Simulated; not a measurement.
## Simulated STM of Ir(100)-p(2x2)-S, hollow site

Aim: Tersoff-Hamann images and vacuum spectra of Ir(100)-p(2x2)-S, hollow site.

Main program and level: unnamed code; plane-wave DFT, PBEsol, built-in PAW, in the first sound run; inputs show where later runs differ.

This is a report of a sequence of runs, with most program output left out.

## Step 1: The starting structure

The cell holds 17 atoms: 16 Ir and 1 S. Its edges and angles: a = 5.431 Å, b = 5.431 Å, c = 24.375 Å, α = 90.0°, β = 90.0°, γ = 90.0°. Vacuum lies along c.

## Step 2: Relaxation

The structure is relaxed first, because levels and dipoles at a surface follow the positions of the outer atoms.

File input.yaml:

```yaml
crystal:
  lattice:
    - [5.4305800795, 0.0, 0.0]
    - [0.0, 5.4305800795, 0.0]
    - [0.0, 0.0, 24.3747024494]
  atoms:
    - { symbol: Ir, position: [0.25, 0.25, 0.3487222056] }
    - { symbol: Ir, position: [0.25, 0.75, 0.3487222056] }
    - { symbol: Ir, position: [0.75, 0.25, 0.3487222056] }
    - { symbol: Ir, position: [0.75, 0.75, 0.3487222056] }
    - { symbol: Ir, position: [0.0, 0.0, 0.427492398] }
    - { symbol: Ir, position: [0.0, 0.5, 0.427492398] }
    - { symbol: Ir, position: [0.5, 0.0, 0.427492398] }
    - { symbol: Ir, position: [0.5, 0.5, 0.427492398] }
    - { symbol: Ir, position: [0.25, 0.25, 0.5062625903] }
    - { symbol: Ir, position: [0.25, 0.75, 0.5062625903] }
    - { symbol: Ir, position: [0.75, 0.25, 0.5062625903] }
    - { symbol: Ir, position: [0.75, 0.75, 0.5062625903] }
    - { symbol: Ir, position: [0.0, 0.0, 0.5850327826] }
    - { symbol: Ir, position: [0.0, 0.5, 0.5850327826] }
    - { symbol: Ir, position: [0.5, 0.0, 0.5850327826] }
    - { symbol: Ir, position: [0.5, 0.5, 0.5850327826] }
    - { symbol: S, position: [0.25, 0.25, 0.6512777944] }
kpoints:
  mp_grid: { grid: [5, 5, 1] }
hamiltonian:
  xc: pbesol
scf:
  occupations: { method: fermi_dirac, width: 0.1 }
  convergence: { dr2_threshold: 1.0e-08 }
efield:
  axis: 3
  dipole_correction: true
  ramp_position: 0.97
  ramp_width: 0.06
relax:
  f_tol: 0.015
  max_steps: 90
  constraints: [{ sites: [0, 1, 2, 3, 4, 5, 6, 7] }]
output:
  write_potential: true
  write_density: true
  volumetric_format: npy
```

Command:

```bash
$ dft run input.yaml --threads 4 --pin off --max-ram 6144MiB --backend cpu --events-out ev --progress --plain --runs-dir out
```

Elapsed: 2.6 min, on 4 threads of Arm Neoverse V1, shared host; peak memory 2.6 GiB.

Step by step:

```
step  energy less that of the first step (eV)  largest force component (eV/Å)
   1                                   0.0000                          2.3915
   2                                  -0.3147                          0.7051
   3                                  -0.3734                          0.3133
   4                                  -0.3836                          0.0649
   5                                  -0.3843                          0.0359
   6                                  -0.3844                          0.0023
```

The run keeps the 8 symmetry operations that it works with, so distortions that break them were not tested.

The atoms that moved most (Å):

```
atom      dx      dy      dz  length
 S17   0.000   0.000  -0.290   0.290
Ir16   0.007   0.007  -0.059   0.060
Ir15   0.007  -0.007  -0.059   0.060
Ir14  -0.007   0.007  -0.059   0.060
Ir13  -0.007  -0.007  -0.059   0.060
 Ir9   0.000   0.000  -0.036   0.036
```

This step gave:

| Item | Value |
| --- | --- |
| energy at zero smearing | -189660.1083 eV |
| work function, upper face | 5.304 eV |
| work function, lower face | 5.657 eV |
| dipole along the normal | 0.05749 e·Å |
| step between the vacuum levels | -0.3527 eV |

The relaxation took 6 steps and lowered the energy by 0.38 eV; the largest force on the free atoms ends at 0.0023 eV/Å.

The work function of the upper face is 5.30 eV.

## Step 3: Band densities for the images

This step: plane-wave DFT, PBEsol, built-in PAW; Tersoff-Hamann images.

In the Tersoff-Hamann model the current follows the density of the states between the Fermi level and the bias, at the tip's place. That density is a faint tail, so the mesh is dense, empty bands are added and converged tightly, and narrow windows give the spectrum.

File input.yaml:

```yaml
crystal:
  lattice:
    - [5.4305800795, 0.0, 0.0]
    - [0.0, 5.4305800795, 0.0]
    - [0.0, 0.0, 24.3747024494]
  atoms:
    - { symbol: Ir, position: [0.25, 0.25, 0.3487222056] }
    - { symbol: Ir, position: [0.25, 0.75, 0.3487222056] }
    - { symbol: Ir, position: [0.75, 0.25, 0.3487222056] }
    - { symbol: Ir, position: [0.75, 0.75, 0.3487222056] }
    - { symbol: Ir, position: [0.0, 0.0, 0.427492398] }
    - { symbol: Ir, position: [0.0, 0.5, 0.427492398] }
    - { symbol: Ir, position: [0.5, 0.0, 0.427492398] }
    - { symbol: Ir, position: [0.5, 0.5, 0.427492398] }
    - { symbol: Ir, position: [0.25, 0.25, 0.5047737742] }
    - { symbol: Ir, position: [0.25, 0.75, 0.5060806866] }
    - { symbol: Ir, position: [0.75, 0.25, 0.5060806866] }
    - { symbol: Ir, position: [0.75, 0.75, 0.5063565929] }
    - { symbol: Ir, position: [-0.0012335631, -0.0012335631, 0.5826211049] }
    - { symbol: Ir, position: [-0.0012335631, 0.5012335631, 0.5826211049] }
    - { symbol: Ir, position: [0.5012335631, -0.0012335631, 0.5826211049] }
    - { symbol: Ir, position: [0.5012335631, 0.5012335631, 0.5826211049] }
    - { symbol: S, position: [0.25, 0.25, 0.6393889471] }
kpoints:
  mp_grid: { grid: [12, 12, 1] }
hamiltonian:
  xc: pbesol
scf:
  occupations: { method: fermi_dirac, width: 0.05 }
  convergence: { dr2_threshold: 1.0e-09 }
  n_extra_bands: 33
efield:
  axis: 3
  dipole_correction: true
  ramp_position: 0.97
  ramp_width: 0.06
output:
  band_densities:
    - { e_range: [-0.1, 0] }
    - { e_range: [-0.5, 0] }
    - { e_range: [-1.0, 0] }
    - { e_range: [0, 0.1] }
    - { e_range: [0, 0.5] }
    - { e_range: [0, 1.0] }
    - { e_range: [-2.0, -1.8] }
    - { e_range: [-1.8, -1.6] }
    - { e_range: [-1.6, -1.4] }
    - { e_range: [-1.4, -1.2] }
    - { e_range: [-1.2, -1.0] }
    - { e_range: [-1.0, -0.8] }
    - { e_range: [-0.8, -0.6] }
    - { e_range: [-0.6, -0.4] }
    - { e_range: [-0.4, -0.2] }
    - { e_range: [-0.2, 0.0] }
    - { e_range: [0.0, 0.2] }
    - { e_range: [0.2, 0.4] }
    - { e_range: [0.4, 0.6] }
    - { e_range: [0.6, 0.8] }
    - { e_range: [0.8, 1.0] }
    - { e_range: [1.0, 1.2] }
    - { e_range: [1.2, 1.4] }
    - { e_range: [1.4, 1.6] }
    - { e_range: [1.6, 1.8] }
    - { e_range: [1.8, 2.0] }
  band_residual_tolerance: 0.0001
  dos: { projected: true, e_range: [-5, 4] }
  write_potential: true
  write_density: true
  volumetric_format: npy
```

Run time: 4.1 min. Hardware: 4 threads; peak memory 4.8 GiB.

Numbers from this step:

```yaml
energy_at_zero_smearing: -189660.0455 eV
work_function_upper_face: 5.302 eV
dipole_along_the_normal: 0.05790 e·Å
decay_constant_at_minus_0p1_v: 1.339 Å⁻¹
decay_constant_at_minus_0p5_v: 1.359 Å⁻¹
decay_constant_at_minus_1_v: 1.405 Å⁻¹
decay_constant_at_plus_0p1_v: 1.389 Å⁻¹
decay_constant_at_plus_0p5_v: 1.352 Å⁻¹
decay_constant_at_plus_1_v: 1.285 Å⁻¹
step_between_the_vacuum_levels: -0.3552 eV
```

Tip height over the top atom over a1 and a2. Constant current at the density 1.538e-06 e/Å^3, sample bias +0.1 V.

Values in Å, 12 rows by 16 columns, each cell a mean:
```
2.77 2.77 2.77 2.78 2.78 2.78 2.77 2.77 2.78 2.80 2.82 2.83 2.84 2.83 2.81 2.79
2.75 2.67 2.57 2.46 2.41 2.48 2.58 2.68 2.77 2.82 2.86 2.88 2.88 2.88 2.85 2.82
2.75 2.64 2.50 2.34 2.25 2.37 2.53 2.66 2.77 2.84 2.88 2.90 2.90 2.89 2.87 2.83
2.75 2.65 2.52 2.38 2.31 2.41 2.55 2.67 2.77 2.83 2.87 2.89 2.90 2.89 2.86 2.82
2.76 2.72 2.68 2.64 2.63 2.65 2.68 2.72 2.77 2.81 2.84 2.85 2.86 2.85 2.83 2.80
2.82 2.88 2.95 3.00 3.02 2.99 2.94 2.87 2.80 2.78 2.78 2.78 2.79 2.78 2.78 2.78
2.96 3.10 3.21 3.28 3.30 3.27 3.20 3.08 2.91 2.77 2.68 2.65 2.64 2.65 2.69 2.78
3.07 3.24 3.35 3.42 3.44 3.41 3.34 3.22 3.00 2.77 2.57 2.47 2.44 2.48 2.60 2.81
3.13 3.30 3.42 3.48 3.50 3.47 3.40 3.28 3.05 2.78 2.48 2.30 2.26 2.32 2.53 2.84
3.10 3.27 3.39 3.46 3.48 3.45 3.37 3.25 3.03 2.78 2.53 2.39 2.36 2.41 2.57 2.82
3.00 3.16 3.27 3.34 3.36 3.33 3.26 3.14 2.95 2.77 2.64 2.58 2.57 2.59 2.65 2.79
2.88 2.98 3.08 3.14 3.16 3.13 3.06 2.97 2.84 2.77 2.74 2.73 2.73 2.73 2.74 2.78
```
Columns: a1 from 0 to 0.95; rows upwards: a2 from 0 to 0.95.

Tip height over the top atom over a1 and a2. Constant current at the density 6.802e-06 e/Å^3, sample bias +0.5 V.

Ten even steps from '_' (2.49 Å) to '@' (3.45 Å):
```
--======++++++======------::::::::::----
--------------------------::::::::::----
::::::::......::::::::::::::::::::::::::
::::....______....::::::::::::::::::::::
::::..__________..::::::::::::::::::::::
::::....______....::::::::::::::::::::::
::::::::......::::::::::::::::::::::::::
--------------------------::::::::::----
--======++++++======------::::::::::----
==++++**********++++==----::::::::::----
++****##########****++==--::::::::::--==
++**##%%%%%%%%%%##**++==--::......::--==
**##%%%%@@@@@@%%%%##**==--::..__..::--==
**##%%@@@@@@@@@@%%##**++--..______..--++
**##%%@@@@@@@@@@%%##**++--..______..--++
**##%%@@@@@@@@@@%%##**++--..______..--++
**##%%%%@@@@@@%%%%##**==--::..__..::--==
++**##%%%%%%%%%%##**++==--::......::--==
++****##########****++==--::::::::::--==
==++++**********++++==----::::::::::----
```
Columns: a1 from 0 to 0.95; rows upwards: a2 from 0 to 0.95.

Tip height over the top atom over a1 and a2. Constant current at the density 1.049e-07 e/Å^3, sample bias +1 V.

Values in Å, 12 rows by 16 columns, each cell a mean:
```
4.94 4.96 4.98 5.00 5.00 4.99 4.98 4.96 4.93 4.91 4.90 4.88 4.88 4.89 4.90 4.92
4.90 4.90 4.90 4.91 4.91 4.91 4.90 4.90 4.89 4.89 4.89 4.89 4.89 4.89 4.89 4.89
4.87 4.87 4.86 4.86 4.86 4.86 4.86 4.87 4.87 4.88 4.88 4.89 4.89 4.89 4.88 4.88
4.88 4.88 4.88 4.88 4.88 4.88 4.88 4.88 4.88 4.89 4.89 4.89 4.89 4.89 4.89 4.89
4.92 4.94 4.95 4.96 4.96 4.96 4.95 4.94 4.92 4.90 4.89 4.88 4.88 4.89 4.89 4.91
4.98 5.01 5.04 5.06 5.06 5.05 5.03 5.01 4.97 4.93 4.90 4.88 4.87 4.88 4.91 4.94
5.04 5.09 5.13 5.15 5.16 5.15 5.12 5.08 5.02 4.96 4.91 4.88 4.86 4.88 4.92 4.97
5.08 5.14 5.18 5.21 5.22 5.21 5.18 5.13 5.06 4.99 4.92 4.87 4.86 4.88 4.93 5.00
5.10 5.16 5.21 5.24 5.25 5.23 5.20 5.15 5.08 5.00 4.93 4.87 4.85 4.88 4.94 5.01
5.09 5.15 5.20 5.23 5.24 5.22 5.19 5.14 5.07 4.99 4.93 4.87 4.85 4.88 4.94 5.01
5.06 5.11 5.15 5.18 5.19 5.18 5.15 5.10 5.04 4.97 4.92 4.88 4.86 4.88 4.93 4.98
5.01 5.05 5.08 5.10 5.11 5.10 5.08 5.04 4.99 4.95 4.91 4.88 4.87 4.88 4.91 4.95
```
Columns: a1 from 0 to 0.95; rows upwards: a2 from 0 to 0.95.

Tip height over the top atom over a1 and a2. Constant current at the density 5.743e-08 e/Å^3, sample bias -1 V.

Values in Å, 12 rows by 16 columns, each cell a mean:
```
4.91 4.95 4.98 5.00 5.01 5.00 4.98 4.94 4.89 4.85 4.82 4.80 4.79 4.80 4.82 4.86
4.84 4.86 4.87 4.89 4.89 4.89 4.87 4.85 4.83 4.81 4.80 4.79 4.79 4.79 4.80 4.81
4.80 4.81 4.81 4.82 4.82 4.82 4.81 4.81 4.80 4.79 4.79 4.79 4.78 4.79 4.79 4.79
4.82 4.83 4.84 4.85 4.86 4.85 4.84 4.83 4.81 4.80 4.79 4.79 4.79 4.79 4.79 4.80
4.88 4.91 4.94 4.96 4.96 4.95 4.93 4.91 4.87 4.84 4.81 4.79 4.79 4.80 4.81 4.84
4.96 5.01 5.05 5.08 5.09 5.08 5.05 5.00 4.94 4.89 4.84 4.81 4.80 4.81 4.85 4.89
5.05 5.12 5.17 5.20 5.21 5.19 5.16 5.11 5.02 4.95 4.88 4.82 4.81 4.83 4.89 4.96
5.11 5.18 5.23 5.27 5.28 5.26 5.23 5.17 5.08 4.99 4.90 4.84 4.81 4.85 4.92 5.00
5.13 5.21 5.26 5.30 5.31 5.29 5.26 5.20 5.10 5.01 4.92 4.84 4.82 4.85 4.93 5.03
5.12 5.19 5.25 5.28 5.30 5.28 5.24 5.18 5.09 5.00 4.91 4.84 4.82 4.85 4.92 5.02
5.07 5.14 5.20 5.23 5.24 5.22 5.19 5.13 5.05 4.96 4.89 4.83 4.81 4.84 4.90 4.98
5.00 5.06 5.11 5.14 5.15 5.13 5.10 5.05 4.98 4.91 4.85 4.81 4.80 4.82 4.86 4.92
```
Columns: a1 from 0 to 0.95; rows upwards: a2 from 0 to 0.95.

Density over a1 and a2. Constant height 5 Å over the top atom, sample bias +0.5 V.

Values in units of 1e-8 e/Å³, 12 rows by 16 columns, each cell a mean:
```
2.6 2.8 2.9 3.0 3.1 3.0 2.9 2.7 2.5 2.4 2.2 2.2 2.1 2.2 2.3 2.4
2.2 2.3 2.3 2.3 2.3 2.3 2.3 2.3 2.2 2.2 2.2 2.2 2.2 2.2 2.2 2.2
2.1 2.0 2.0 1.9 1.9 1.9 2.0 2.0 2.1 2.1 2.2 2.2 2.2 2.2 2.2 2.1
2.1 2.1 2.1 2.1 2.1 2.1 2.1 2.1 2.2 2.2 2.2 2.2 2.2 2.2 2.2 2.2
2.4 2.5 2.6 2.7 2.7 2.7 2.6 2.5 2.4 2.3 2.2 2.2 2.1 2.2 2.2 2.3
2.9 3.2 3.5 3.7 3.7 3.6 3.4 3.1 2.8 2.5 2.3 2.1 2.1 2.2 2.3 2.5
3.5 4.1 4.6 5.0 5.1 4.9 4.5 4.0 3.3 2.8 2.3 2.1 2.0 2.1 2.4 2.8
3.9 4.7 5.5 6.0 6.2 5.9 5.4 4.6 3.7 3.0 2.4 2.1 1.9 2.1 2.5 3.1
4.2 5.1 6.0 6.6 6.8 6.5 5.8 5.0 3.9 3.1 2.4 2.0 1.9 2.1 2.5 3.2
4.1 4.9 5.7 6.3 6.5 6.2 5.6 4.8 3.8 3.0 2.4 2.0 1.9 2.1 2.5 3.1
3.7 4.3 5.0 5.4 5.6 5.3 4.9 4.2 3.4 2.8 2.4 2.1 2.0 2.1 2.4 2.9
3.1 3.6 4.0 4.2 4.3 4.2 3.9 3.5 3.0 2.6 2.3 2.1 2.1 2.1 2.4 2.7
```
Columns: a1 from 0 to 0.95; rows upwards: a2 from 0 to 0.95.

The local density of states 4 A over the top atom by energy, zero at the Fermi level; values in e/(Å³ eV):

```
energy (eV)  mean over the cell  over S (atom 17)  over Ir (atom 13)
      -1.90              6.1e-7            1.7e-6             5.6e-7
      -1.70              3.1e-7            9.4e-7             2.7e-7
      -1.50              4.4e-7            1.1e-6             4.1e-7
      -1.30              9.3e-7            2.7e-6             8.2e-7
      -1.10              1.0e-6            3.0e-6             9.0e-7
      -0.90              6.3e-7            2.0e-6             5.2e-7
      -0.70              4.9e-7            1.8e-6             4.0e-7
      -0.50              9.4e-7            3.5e-6             7.5e-7
      -0.30              1.5e-6            5.0e-6             1.3e-6
      -0.10              1.1e-6            2.8e-6             9.4e-7
      -0.05              1.1e-6            3.1e-6             9.3e-7
       0.05              9.4e-7            3.4e-6             7.5e-7
       0.10              9.3e-7            2.9e-6             8.2e-7
       0.30              7.7e-7            2.2e-6             7.1e-7
       0.50              1.2e-6            3.0e-6             1.1e-6
       0.70              1.8e-6            5.5e-6             1.5e-6
       0.90              2.0e-6            3.6e-6             1.9e-6
       1.10              2.1e-6            4.7e-6             2.0e-6
       1.30              3.6e-6            8.3e-6             3.4e-6
       1.50              4.3e-6            7.9e-6             4.2e-6
       1.70              3.5e-6            6.5e-6             3.7e-6
       1.90              3.4e-6            4.0e-6             3.4e-6
```

States from -0.1 to 0 eV. The planar mean of the window's density by height over the top atom:

```
height over the top atom (Å)  planar mean of the window's density (e/Å³)
                        1.50                                      1.0e-4
                        1.75                                      5.0e-5
                        2.00                                      2.5e-5
                        2.25                                      1.2e-5
                        2.50                                      6.2e-6
                        2.75                                      3.1e-6
                        3.00                                      1.6e-6
                        3.25                                      8.0e-7
                        3.50                                      4.0e-7
                        3.75                                      2.1e-7
                        4.00                                      1.1e-7
                        4.25                                      5.4e-8
                        4.50                                      2.8e-8
                        4.75                                      1.4e-8
                        5.00                                      7.5e-9
                        5.25                                      3.9e-9
                        5.50                                      2.0e-9
                        5.75                                      1.1e-9
                        6.00                                     5.6e-10
                        6.25                                     2.9e-10
                        6.50                                     1.6e-10
                        6.75                                     8.4e-11
                        7.00                                     4.5e-11
```

Projected DOS per atom over height of the atomic layer and energy from the Fermi level. Layers: Ir4 Ir4 Ir4 Ir4 S from below.

Values in states/eV, 22 rows by 5 columns, each cell a mean:
```
0.13 0.18 0.17 0.23 0.17
0.19 0.25 0.22 0.30 0.41
0.13 0.23 0.13 0.19 0.19
0.27 0.27 0.30 0.32 0.46
0.24 0.22 0.21 0.22 0.26
0.43 0.35 0.37 0.58 0.64
0.58 0.65 0.66 0.61 0.40
1.48 1.58 1.45 1.03 0.34
1.08 1.13 1.23 0.94 0.25
1.52 1.04 0.99 1.18 0.27
1.92 1.02 0.93 1.35 0.29
1.71 0.87 0.79 1.21 0.25
1.57 0.95 0.93 1.49 0.32
1.44 0.98 0.90 1.52 0.24
2.13 1.09 0.96 1.45 0.32
1.68 0.74 0.73 1.35 0.24
1.20 0.65 0.69 1.25 0.72
1.37 1.26 1.18 1.41 0.60
1.50 1.85 2.06 1.56 0.66
0.81 1.05 1.12 1.05 0.57
1.07 1.16 1.16 0.88 0.59
1.05 1.08 1.15 0.95 0.55
```
Columns: height of the atomic layer (Å) from 8.5 to 15.6 (not evenly spaced); rows upwards: energy from the Fermi level (eV) from -4.97 to 3.92.

Band density in the ca plane at fractional y = 0.250, with atoms of Ir and S within 0.2 Å of it.

Values in units of 1e-2 Å⁻³, 8 rows by 16 columns, each cell a mean:
```
0.3 1.1 0.6 0.2 0.1 1.0 0.4 0.2 0.1 0.0 0.0 0.0 0.0 0.0 0.0 0.0
0.9 3.8 2.9 0.1 0.5 2.8 1.2 0.1 0.1 0.0 0.0 0.0 0.0 0.0 0.0 0.0
0.7 3.1 2.1 0.1 0.4 2.5 0.9 0.1 0.1 0.0 0.0 0.0 0.0 0.0 0.0 0.0
0.2 0.6 0.3 0.2 0.1 0.5 0.2 0.2 0.1 0.0 0.0 0.0 0.0 0.0 0.0 0.0
0.5 1.3 0.6 0.1 0.2 1.2 0.3 0.1 0.1 0.2 0.0 0.0 0.0 0.0 0.0 0.0
1.6 5.1 4.6 0.1 0.6 2.9 1.2 0.1 0.2 0.6 0.1 0.0 0.0 0.0 0.0 0.0
1.2 4.0 3.2 0.1 0.5 2.6 0.9 0.1 0.2 0.5 0.1 0.0 0.0 0.0 0.0 0.0
0.3 0.7 0.3 0.2 0.1 0.6 0.2 0.1 0.1 0.1 0.0 0.0 0.0 0.0 0.0 0.0
```
Columns run along c (16.0 Å, from fractional 0.28 to 0.94 of the cell), rows up along a (5.4 Å). Atoms in or near the plane, at fractional coordinates: Ir at (0.35, 0.25), Ir at (0.35, 0.75), Ir at (0.50, 0.25), Ir at (0.51, 0.75), S at (0.64, 0.25).

Band density in the ca plane at fractional y = 0.250, with atoms of Ir and S within 0.2 Å of it.

Ten steps, logarithmic in the rise over the least value, from '0' (0.00 Å⁻³) to '9' (0.34 Å⁻³), each cell a mean:
```
23454432233212344222222210000000000000000000
34677774212224676422222110000000000000000000
35788997311136777631111110000000000000000000
35899997310136777641111110000000000000000000
35788886311135777532122110000000000000000000
24566653222223565322222210000000000000000000
23444321233211233212222211000000000000000000
23455432233212444212221222110000000000000000
35677775212235676422212334321000000000000000
36899997300147887742113335532000000000000000
46899997400158888752113315542000000000000000
35788886311146787632113334431000000000000000
24566653222223565322222223211000000000000000
23444321233211233212222111100000000000000000
```
Columns run along c (16.0 Å, from fractional 0.28 to 0.94 of the cell), rows up along a (5.4 Å). Atoms in or near the plane, at fractional coordinates: Ir at (0.35, 0.25), Ir at (0.35, 0.75), Ir at (0.50, 0.25), Ir at (0.51, 0.75), S at (0.64, 0.25).

Band density in the ca plane at fractional y = 0.250, with atoms of Ir and S within 0.2 Å of it.

Ten steps, logarithmic in the rise over the least value, from '0' (0.00 Å⁻³) to '9' (0.63 Å⁻³), each cell a mean:
```
23455532233212344222332211000000000000000000
34677764222234676422232210000000000000000000
36898997411246777641111110000000000000000000
46899998410247777741111110000000000000000000
35788886311235777532222110000000000000000000
24566653222223565322332210000000000000000000
23444422233211233212332211000000000000000000
23455532223212344212221222210000000000000000
35677775212235676432222334421000000000000000
36898997410257777742113335542000000000000000
46899998410257888752013315642100000000000000
35788886311246777632113335531000000000000000
24566653222223565322222223321000000000000000
23444422233211233212322111100000000000000000
```
Columns run along c (16.0 Å, from fractional 0.28 to 0.94 of the cell), rows up along a (5.4 Å). Atoms in or near the plane, at fractional coordinates: Ir at (0.35, 0.25), Ir at (0.35, 0.75), Ir at (0.50, 0.25), Ir at (0.51, 0.75), S at (0.64, 0.25).

By hand: a state at energy E under a flat barrier decays with κ = 0.512 √(barrier in eV) Å⁻¹. For the window at +0.1 V the mean barrier is 5.30 − (+0.05) = 5.25 eV, so κ = 1.17 Å⁻¹ for states at the zone centre; the fit gives 1.39 Å⁻¹. It is larger, as for states with momentum along the surface, which decay faster.

Over the biases and setpoints the corrugation runs from 0.40 to 1.3 Å.

(Part 1 of 2 ends here.)

[Logs are printed without paths, hosts, clocks, repeated set-up lines and the standing remarks that a program may print on its own settings, such as how far it seeks lower states.]

[Hosts, paths, dates, database ids (printed as entryN), source tags and the programs' standing remarks are cut or masked in the printed files.]
